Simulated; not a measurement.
## HfGe2As4 bilayer (AB) in a perpendicular field

What dipole does a perpendicular field induce in the HfGe2As4 bilayer (AB)? A positive field points along +c.

Program: an electronic-structure code. Level of theory: plane-wave DFT, PBE-D3(BJ), built-in PAW. Results are calculated unless marked as measured.

This is a report of a sequence of runs, with most program output left out.

### 1. The starting structure

The cell holds 14 atoms: 8 As, 4 Ge and 2 Hf. Cell: a = 3.730 Å, b = 3.730 Å, c = 76.041 Å, α = 90.0°, β = 90.0°, γ = 120.0°. Regions: layer 1: HfGe2As4, 7 atoms (4 As, 2 Ge and 1 Hf); layer 2: HfGe2As4, 7 atoms (4 As, 2 Ge and 1 Hf). Vacuum lies along c.

### 2. Relaxing the slab

The starting cell is a guess, so the in-plane lattice and the atoms are relaxed first, with the slab cut off from its images along the normal.

Contents of input.yaml:

```yaml
crystal:
  lattice:
    - [3.73, 0.0, 0.0]
    - [-1.865, 3.2302747561, 0.0]
    - [0.0, 0.0, 76.0406851175]
  atoms:
    - { symbol: As, position: [0.0, 0.0, 0.3517853628] }
    - { symbol: Ge, position: [0.3333333333, 0.6666666667, 0.3631345326] }
    - { symbol: As, position: [0.3333333333, 0.6666666667, 0.3936445155] }
    - { symbol: Hf, position: [0.0, 0.0, 0.4160295404] }
    - { symbol: As, position: [0.3333333333, 0.6666666667, 0.4384145653] }
    - { symbol: Ge, position: [0.3333333333, 0.6666666667, 0.4689245482] }
    - { symbol: As, position: [0.0, 0.0, 0.480273718] }
    - { symbol: As, position: [0.3333333333, 0.6666666667, 0.519726282] }
    - { symbol: Ge, position: [0.6666666667, 0.3333333333, 0.5310754518] }
    - { symbol: As, position: [0.6666666667, 0.3333333333, 0.5615854347] }
    - { symbol: Hf, position: [0.3333333333, 0.6666666667, 0.5839704596] }
    - { symbol: As, position: [0.6666666667, 0.3333333333, 0.6063554845] }
    - { symbol: Ge, position: [0.6666666667, 0.3333333333, 0.6368654674] }
    - { symbol: As, position: [0.3333333333, 0.6666666667, 0.6482146372] }
  periodic: [true, true, false]
kpoints:
  mp_grid: { grid: [12, 12, 1] }
hamiltonian:
  xc: pbe
  dispersion: d3bj
scf:
  occupations: { method: fermi_dirac, width: 0.05 }
  convergence: { dr2_threshold: 1.0e-09 }
relax:
  f_tol: 0.004
  max_steps: 90
  cell: {}
output:
  write_potential: true
  write_density: true
  volumetric_format: npy
```

Launch:

```sh
dft run input.yaml --threads 4 --pin off --max-ram 12288MiB --backend cpu --events-out ev --progress --plain --runs-dir out
```

It took 7.9 min on 4 threads of AMD EPYC 7R13 (Zen 3), shared host; peak memory 4 GiB.

The steps of the relaxation:

```tsv
step	energy less that of the first step (eV)	largest force component (eV/Å)	volume (Å³)
1	0.0000	2.7919	916.21
2	-2.0781	0.5373	917.71
3	-2.3182	0.1936	951.45
4	-2.3330	0.0393	960.35
5	-2.3326	0.0237	964.68
6	-2.3337	0.0036	962.59
7*	-2.3368	0.0038	962.59
```

Relaxation steps marked * repeat the geometry before them on a plane-wave basis chosen anew for their cell, so energy and pressure can jump there. Relaxation step 5 was tried and not accepted.

The run keeps the 6 symmetry operations that it works with, so distortions that break them were not tested.

```tsv
cell as run	before	after	change
a (Å)	3.730	3.823	+2.5 %
b (Å)	3.730	3.823	+2.5 %
```

The atoms that moved most (Å, along periodic axes as changes of fractional coordinates times the final cell, across vacuum about the mean position):

```tsv
atom	dx	dy	dz	length
As14	0.000	0.000	0.227	0.227
As1	0.000	0.000	-0.225	0.225
As5	0.000	0.000	-0.212	0.212
As10	0.000	0.000	0.211	0.211
As7	0.000	0.000	0.154	0.154
As8	0.000	0.000	-0.152	0.152
As3	0.000	0.000	0.141	0.141
As12	0.000	0.000	-0.139	0.139
```

This step gave:

* energy at zero smearing: -87479.2113 eV

The lattice constant a goes from 3.730 to 3.823 Å.

### 3. Single point, field 0, start network

A sawtooth potential applies the field, turning back in the middle of the vacuum. With the dipole correction the typed value is the field outside the slab. The induced dipole is small, so the SCF threshold is tight.

The cell differs from the one that the last finished run ended in (c 76.041 → 40.993 Å).

Contents of input.yaml:

```yaml
crystal:
  lattice:
    - [3.8232488004, 0.0, 0.0]
    - [-1.9116244002, 3.3110305861, 0.0]
    - [0.0, 0.0, 40.9928255047]
  atoms:
    - { symbol: As, position: [0.0, 0.0, 0.2195506138] }
    - { symbol: Ge, position: [0.3333333333, 0.6666666667, 0.2469503801] }
    - { symbol: As, position: [0.3333333333, 0.6666666667, 0.3061281754] }
    - { symbol: Hf, position: [0.0, 0.0, 0.3434315429] }
    - { symbol: As, position: [0.3333333333, 0.6666666667, 0.3805677792] }
    - { symbol: Ge, position: [0.3333333333, 0.6666666667, 0.4396379761] }
    - { symbol: As, position: [0.0, 0.0, 0.467160203] }
    - { symbol: As, position: [0.3333333333, 0.6666666667, 0.5328744273] }
    - { symbol: Ge, position: [0.6666666667, 0.3333333333, 0.5601528835] }
    - { symbol: As, position: [0.6666666667, 0.3333333333, 0.6193599123] }
    - { symbol: Hf, position: [0.3333333333, 0.6666666667, 0.6565940565] }
    - { symbol: As, position: [0.6666666667, 0.3333333333, 0.6938752283] }
    - { symbol: Ge, position: [0.6666666667, 0.3333333333, 0.7530365191] }
    - { symbol: As, position: [0.3333333333, 0.6666666667, 0.7804493862] }
kpoints:
  mp_grid: { grid: [12, 12, 1] }
  band_path:
    path: [[0, 0, 0], [0.5, 0, 0], [0.33333333, 0.33333333, 0], [0, 0, 0]]
    npoints: 16
hamiltonian:
  xc: pbe
  dispersion: d3bj
scf:
  occupations: { method: fermi_dirac, width: 0.05 }
  convergence: { dr2_threshold: 1.0e-10 }
efield:
  axis: 3
  dipole_correction: true
  ramp_position: 0.97
  ramp_width: 0.06
  amplitude: 0
output:
  dos: { projected: true, e_range: [-6, 5] }
  bader: true
  write_potential: true
  write_density: true
  volumetric_format: npy
  elf: true
```

Wall time 1.9 min (4 threads); peak memory 3.5 GiB; 7.7 min of CPU time.

This step gave:

| Item | Value |
| --- | --- |
| energy at zero smearing | -87479.2142 eV |
| work function, upper face | 5.008 eV |
| dipole along the normal | -7.99e-4 e·Å |

The electron's electrostatic potential energy less the Fermi level oscillates, so the rows of the table below give means over windows of 4.34 Å about each position, cut where the curve ends. Its maxima inside the range that stand out by 2 % of the span (Å: eV): 11.8: -0.499, 16.4: -0.567, 20.5: 0.136, 24.6: -0.519, 29.2: -0.501. Its minima: 9.5: -3.98, 14.1: -5.93, 18.5: -4.06, 22.5: -4.03, 26.9: -5.92, 31.5: -3.97.

Running mean over a fixed 2.7 Å (it still follows the layers) of the planar mean; the ramp of the sawtooth is left out. Electron's electrostatic potential energy less the Fermi level against z; means over each step:

```tsv
z (Å)	electron's electrostatic potential energy less the Fermi level (eV)
5.73	4.52
10.07	-1.89
14.41	-3.60
18.75	-2.02
23.09	-2.16
27.43	-3.56
31.77	-1.17
36.11	4.90
```

The density of states has structure finer than the step of the table below, so its rows give means over 0.2 eV, whole bins alone (the curve runs from -6 to 1.99 eV). Peaks (eV: height): -4.18: 13.0, -3.90: 15.6, -3.74: 13.7, -2.86: 13.3, -1.95: 16.6, -1.70: 15.4, -0.95: 17.6.

Table of density of states by energy, zero at the Fermi level; means over each step:

```tsv
energy (eV)	density of states (states/eV a cell)
-5.8	1.48
-5.6	0.474
-5.4	0.645
-5.2	0.261
-5.0	0
-4.8	0
-4.6	0.182
-4.4	7.91
-4.2	10.4
-4.0	8.09
-3.8	9.96
-3.6	8.81
-3.4	7.09
-3.2	6.16
-3.0	6.50
-2.8	7.84
-2.6	9.10
-2.4	10.8
-2.2	9.94
-2.0	10.4
-1.8	9.06
-1.6	13.9
-1.4	9.34
-1.2	10.8
-1.0	14.2
-0.8	11.2
-0.6	9.29
-0.4	4.38
-0.2	2.55
0.0	1.52
0.2	2.27
0.4	3.61
0.6	5.84
0.8	4.46
1.0	2.59
1.2	1.84
1.4	4.48
1.6	8.11
1.8	5.34
```

Projected DOS per atom over height of the atomic layer and energy from the Fermi level. Layers: As Ge As Hf As Ge As As Ge As Hf As Ge As from below.

Ten even steps from '_' (0.00 states/eV) to '@' (1.53 states/eV), each cell a mean:
```
----__--__::::----__--__::--
--::..++..::::::::..==..::::
______--__....______--______
....__@@__........__@@__....
______**____________**______
______::____________::______
..__::::--__::::__--::--__..
--__@@++%%..--==..@@**@@__--
**..@@%%@@..====..%%##@@..**
%%--++==++::++++::++==++::##
##--++==++--**++--==--**--%%
**--++--++--++++--++--==--++
++==----==--++++--==--====++
------------====------::----
--::::::::::----::--::::::--
====++====::====--====++==--
----++--++--------++--++----
::::--::==++++++==--::--::::
____________________________
____________________________
____________________________
__..________________________
```
Columns: height of the atomic layer (Å) from 9 to 32.0 (not evenly spaced); rows upwards: energy from the Fermi level (eV) from -5.96 to 1.96.

Electronic bands along the path, in eV, zero at the Fermi level:

```tsv
point	band 111	band 112	band 113	band 114	band 115	band 116	band 117	band 118
Γ	0.05	0.05	0.08	0.08	0.41	0.90	1.06	1.65
halfway	-0.80	-0.72	-0.69	-0.56	0.49	0.60	1.56	1.74
M	-1.28	-1.24	-0.34	-0.31	-0.08	0.02	1.03	1.35
halfway	-1.44	-1.29	-0.92	-0.78	0.61	0.70	1.68	1.72
K	-1.55	-1.51	-0.68	-0.67	1.18	1.46	1.47	1.48
halfway	-0.98	-0.83	-0.78	-0.45	0.59	0.67	2.05	2.25
Γ	0.05	0.05	0.08	0.08	0.41	0.90	1.06	1.65
```

Electrostatic potential energy in the ca plane at fractional y = 0.667, with atoms of Ge and As and Hf within 0.2 Å of it. With pseudopotentials it is smooth inside the atoms' cores, unlike the true potential.

Ten even steps from '0' (-31 eV) to '9' (9 eV), each cell a mean:
```
98878999999888889998888888888889998888999999
98878999999987789998888999988889988778999999
98888999999888889998888888888899998888999999
78889999987788899999988766789999999888778999
24789999754458999999986311478999999875446899
00489998669856899999973000058999999856985799
00379998579966899999972000048999999858996699
01489998658846999999974000158999999855875799
35789999854468999999986412578999999875456899
88889999988888899999988777889999999888889999
```
Columns run along c (16.0 Å, from fractional 0.44 to 0.83 of the cell; values clipped at the 3rd and 97th percentile), rows up along a (3.8 Å). Atoms in or near the plane, at fractional coordinates: As at (0.53, 0.33), Hf at (0.66, 0.33), As at (0.78, 0.33).

ELF in the ca plane at fractional y = 0.667, with atoms of Ge and As and Hf within 0.2 Å of it. It is the smooth field of the valence electrons, not physical close to the nuclei.

Values, 6 rows by 16 columns, each cell a mean:
```
0.00 0.00 0.00 0.00 0.01 0.16 0.57 0.58 0.47 0.14 0.15 0.30 0.12 0.19 0.28 0.08
0.00 0.00 0.00 0.00 0.01 0.12 0.50 0.57 0.52 0.20 0.25 0.45 0.13 0.27 0.43 0.14
0.00 0.00 0.00 0.00 0.00 0.02 0.15 0.39 0.44 0.40 0.57 0.69 0.35 0.58 0.65 0.49
0.00 0.00 0.00 0.00 0.00 0.00 0.03 0.23 0.15 0.34 0.55 0.33 0.37 0.47 0.31 0.61
0.00 0.00 0.00 0.00 0.00 0.01 0.04 0.26 0.21 0.37 0.58 0.44 0.39 0.52 0.41 0.60
0.00 0.00 0.00 0.00 0.00 0.05 0.26 0.46 0.52 0.37 0.51 0.70 0.29 0.53 0.66 0.39
```
Columns run along c (16.0 Å, from fractional 0.04 to 0.43 of the cell), rows up along a (3.8 Å). Atoms in or near the plane, at fractional coordinates: Ge at (0.25, 0.33), As at (0.31, 0.33), As at (0.38, 0.33).

Valence density in the ca plane at fractional y = 0.667, with atoms of Ge and As and Hf within 0.2 Å of it. It is the smooth field of the valence electrons, not physical close to the nuclei.

Values in e/Å³, 6 rows by 16 columns, each cell a mean:
```
 0  0  0  0  0  0  0  0  0  0  0  0  0  0  0  0
 0  0  0  0  0  0  0  0  0  0  0  0  0  0  0  0
 0  0  0  0  1  0  0  1  0  0  1  0  1  0  0  0
 0  0  0  0  7  9  1 13  1  1 13  1 10  6  0  0
 0  0  0  0  4  5  1  8  1  1  8  1  6  3  0  0
 0  0  0  0  0  0  0  0  0  0  0  0  0  0  0  0
```
Columns run along c (16.0 Å, from fractional 0.13 to 0.52 of the cell), rows up along a (3.8 Å). Atoms in or near the plane, at fractional coordinates: Ge at (0.25, 0.33), As at (0.31, 0.33), As at (0.38, 0.33), Ge at (0.44, 0.33).

The work function of the upper face is 5.01 eV.

### 4. Atoms held, field 0.05 V/Å

Changes to input.yaml since step 3:

```diff
@@ -36,6 +36,4 @@
   ramp_width: 0.06
-  amplitude: 0
+  amplitude: 0.05
 output:
-  dos: { projected: true, e_range: [-6, 5] }
-  bader: true
   write_potential: true
@@ -43,2 +41 @@
   volumetric_format: npy
-  elf: true
```

Run time: 90 s. Hardware: 4 threads; peak memory 3.1 GiB.

The dipole is 0.0869 e·Å.

### 5. Atoms held, field -0.05 V/Å

Changes to input.yaml since step 4:

```diff
@@ -36,3 +36,3 @@
   ramp_width: 0.06
-  amplitude: 0.05
+  amplitude: -0.05
 output:
```

Wall time 90 s (4 threads); peak memory 3.1 GiB.

The dipole is -0.0885 e·Å.

### 6. Atoms held, field 0.1 V/Å

Changes to input.yaml since step 5:

```diff
@@ -36,3 +36,3 @@
   ramp_width: 0.06
-  amplitude: -0.05
+  amplitude: 0.1
 output:
```

Elapsed: 1.9 min, on 4 threads; peak memory 3.1 GiB.

The dipole is 0.175 e·Å.

### 7. Single point, field 0.2 V/Å

Changes to input.yaml since step 6:

```diff
@@ -36,3 +36,3 @@
   ramp_width: 0.06
-  amplitude: 0.1
+  amplitude: 0.2
 output:
```

It took 1.8 min on 4 threads; peak memory 3.1 GiB.

The dipole is 0.350 e·Å.

### 8. Atoms held, field 0.3 V/Å

Changes to input.yaml since step 7:

```diff
@@ -36,4 +36,6 @@
   ramp_width: 0.06
-  amplitude: 0.2
+  amplitude: 0.3
 output:
+  dos: { projected: true, e_range: [-6, 5] }
+  bader: true
   write_potential: true
@@ -41 +43,2 @@
   volumetric_format: npy
+  elf: true
```

Wall time 2.5 min (4 threads); peak memory 3.5 GiB; 9.8 min of CPU time.

The dipole is 0.526 e·Å.

### 9. Response, atoms held

This step: plane-wave DFT, PBE-D3(BJ), built-in PAW; response to a field along the normal, atoms held.

The dipoles give the slope, and the difference of two potentials shows where the field is screened.

This step gave:

```
equivalent conductor thickness p/(ε₀AE) : 25.08 Å
distance between the outer atoms        : 22.99 Å
```

Table of dipole of the cell by applied field:

```tsv
applied field (V/Å)	dipole of the cell (e·Å)
-0.050	-0.0885
0.000	-8.0e-4
0.050	0.0869
0.100	0.175
0.200	0.350
0.300	0.526
```

Local field over the applied field, running mean. From the potentials at -0.05 and 0.05 V/Å; running mean over 2.5 Å. Table of local field over applied field by z:

z (Å), local field over applied field and a bar from the least value:
```
        5      0.993 ##############################
        6      0.952 #############################
        7      0.764 #######################
        8      0.421 #############
        9      0.115 ####
       10      0.042 #
       11      0.061 ##
       12      0.048 ##
       13      0.025 #
       14      0.010 #
       15      0.010 #
       16     -0.006 
       17      0.000 
       18      0.004 
       19      0.006 
       20      0.013 #
       21      0.013 #
       22      0.006 
       23      0.004 
       24     -0.001 
       25     -0.007 
       26      0.011 #
       27      0.010 #
       28      0.025 #
       29      0.049 ##
       30      0.062 ##
       31      0.043 #
       32      0.116 ####
       33      0.424 #############
       34      0.766 #######################
       35      0.952 #############################
       36      0.993 ##############################
```

The induced electron density oscillates, so the rows of the table below give means over windows of 1 Å about each position, cut where the curve ends. Its maxima inside the range that stand out by 2 % of the span (Å: e/Å³ per V/Å): 8.0: 0.00343, 11.1: 4.5e-4, 12.5: 7.4e-4, 14.7: 4.3e-4, 16.1: 1.4e-4, 17.9: 1.9e-4, 21.1: 1.8e-4, 23.9: 2.7e-4, 25.6: 6.0e-5, 27.5: 8.1e-4, 29.2: 1.4e-4, 30.7: 0.00127. Its minima: 10.2: -0.00126, 11.8: -1.3e-4, 13.5: -8.1e-4, 15.4: -8.0e-5, 17.1: -2.6e-4, 19.9: -1.7e-4, 23.2: -1.7e-4, 24.9: -1.5e-4, 26.3: -4.4e-4, 28.5: -7.6e-4, 29.9: -4.5e-4, 33.0: -0.00342.

Electrons, planar mean, per unit field. Induced electron density against z; means over each step:

```tsv
z (Å)	induced electron density (e/Å³ per V/Å)
5	3.7e-5
6	2.7e-4
7	0.00150
8	0.00289
9	8.9e-4
10	-5.4e-4
11	9.8e-5
12	2.3e-4
13	1.1e-4
14	-1.0e-4
15	1.6e-4
16	6.0e-5
17	-1.7e-4
18	1.0e-4
19	-4.2e-5
20	-1.1e-4
21	1.1e-4
22	3.4e-5
23	-9.1e-5
24	1.8e-4
25	-6.3e-5
26	-1.7e-4
27	1.3e-4
28	-1.4e-4
29	-2.2e-4
30	-8.3e-5
31	5.3e-4
32	-9.0e-4
33	-0.00289
34	-0.00149
35	-2.7e-4
36	-3.8e-5
```

By hand: between -0.05 and 0.05 V/Å the dipole changes by 0.1754 e·Å, a slope of 1.754 e·Å²/V. A perfect conductor of thickness t has p = ε₀AEt, so t = 180.95 × 1.754 / 12.659 = 25.08 Å (e/ε₀ = 180.95 V·Å, A in Å²).

The induced dipole is that of a conductor 25.08 Å thick.

### 10. The same run with other settings

This step: plane-wave DFT, PBE-D3(BJ), built-in PAW.

A run with a changed input: it repeats the earlier run at 0.05 V/Å with total_charge to -1 and basis.ecutwfc to 800 eV.

Changes to input.yaml since step 8:

```diff
@@ -36,6 +36,4 @@
   ramp_width: 0.06
-  amplitude: 0.3
+  amplitude: 0.05
 output:
-  dos: { projected: true, e_range: [-6, 5] }
-  bader: true
   write_potential: true
@@ -43,2 +41,4 @@
   volumetric_format: npy
-  elf: true
+total_charge: -1
+basis:
+  ecutwfc: "800 eV"
```

Run time: 0.03 s. Hardware: 4 threads; peak memory 0.039 GiB.

The input was rejected at the start.

The program's message: “Error: efield: with total_charge ≠ 0 without external_charges — the saw-weighted dipole of a charged cell depends on the ramp position (the isolated-slab reference a dipole correction restores does no …”

### 11. A changed input

Another changed input: it repeats the earlier run at 0.05 V/Å with scf.occupations.method from fermi_dirac to methfessel_paxton, scf.occupations.width from 0.05 to 0.3 and kpoints.mp_grid.grid from [12, 12, 1] to [15, 15, 1].

Changes to input.yaml since step 10:

```diff
@@ -21,3 +21,3 @@
 kpoints:
-  mp_grid: { grid: [12, 12, 1] }
+  mp_grid: { grid: [15, 15, 1] }
   band_path:
@@ -29,3 +29,3 @@
 scf:
-  occupations: { method: fermi_dirac, width: 0.05 }
+  occupations: { method: methfessel_paxton, width: 0.3 }
   convergence: { dr2_threshold: 1.0e-10 }
@@ -41,4 +41 @@
   volumetric_format: npy
-total_charge: -1
-basis:
-  ecutwfc: "800 eV"
```

It took 2.4 min on 4 threads; peak memory 3.1 GiB; 9.6 min of CPU time.

```tsv
quantity	this run	earlier run	difference
dipole along the normal (e·Å)	0.08676	0.08691	-1.6e-4
```

The dipole moves by under 0.5 % or 5e-5 e·Å. The run took 13 SCF cycles against 14.

The change did no harm here.

### 12. Results

| Quantity | Value |
| --- | --- |
| gap without field | none |
| work function, upper face | 5.01 eV |
| equivalent conductor thickness, atoms held | 25.1 Å |

**Reading.** The induced dipole equals that of a perfect conductor 25.08 Å thick, while the outer atoms lie 22.99 Å apart. There is no gap over 0.03 eV, with or without the field. The main runs have no spin polarisation; a magnetic state could lie lower and would change these results. Spin-orbit coupling is left out, which matters for the bands of elements this heavy. The outer anions sit over the metal atoms, one of several polytypes of such layers and not the lowest for every compound.

[Logs are printed without paths, hosts, clocks, repeated set-up lines and the standing remarks that a program may print on its own settings, such as how far it seeks lower states.]

[Hosts, paths, dates, database ids (printed as entryN), source tags and the programs' standing remarks are cut or masked in the printed files.]

[Maps of the electrostatic potential energy from the program leave out the sawtooth potential of an applied field or a dipole correction, so their vacuum need not be flat; planar profiles and work functions include it.]

[The density of states shown here was stored with 400 of the rows of the run's finer table, so its peaks can read low, often by over a quarter, or be missed, and its means over a window can be off by a tenth or more.]
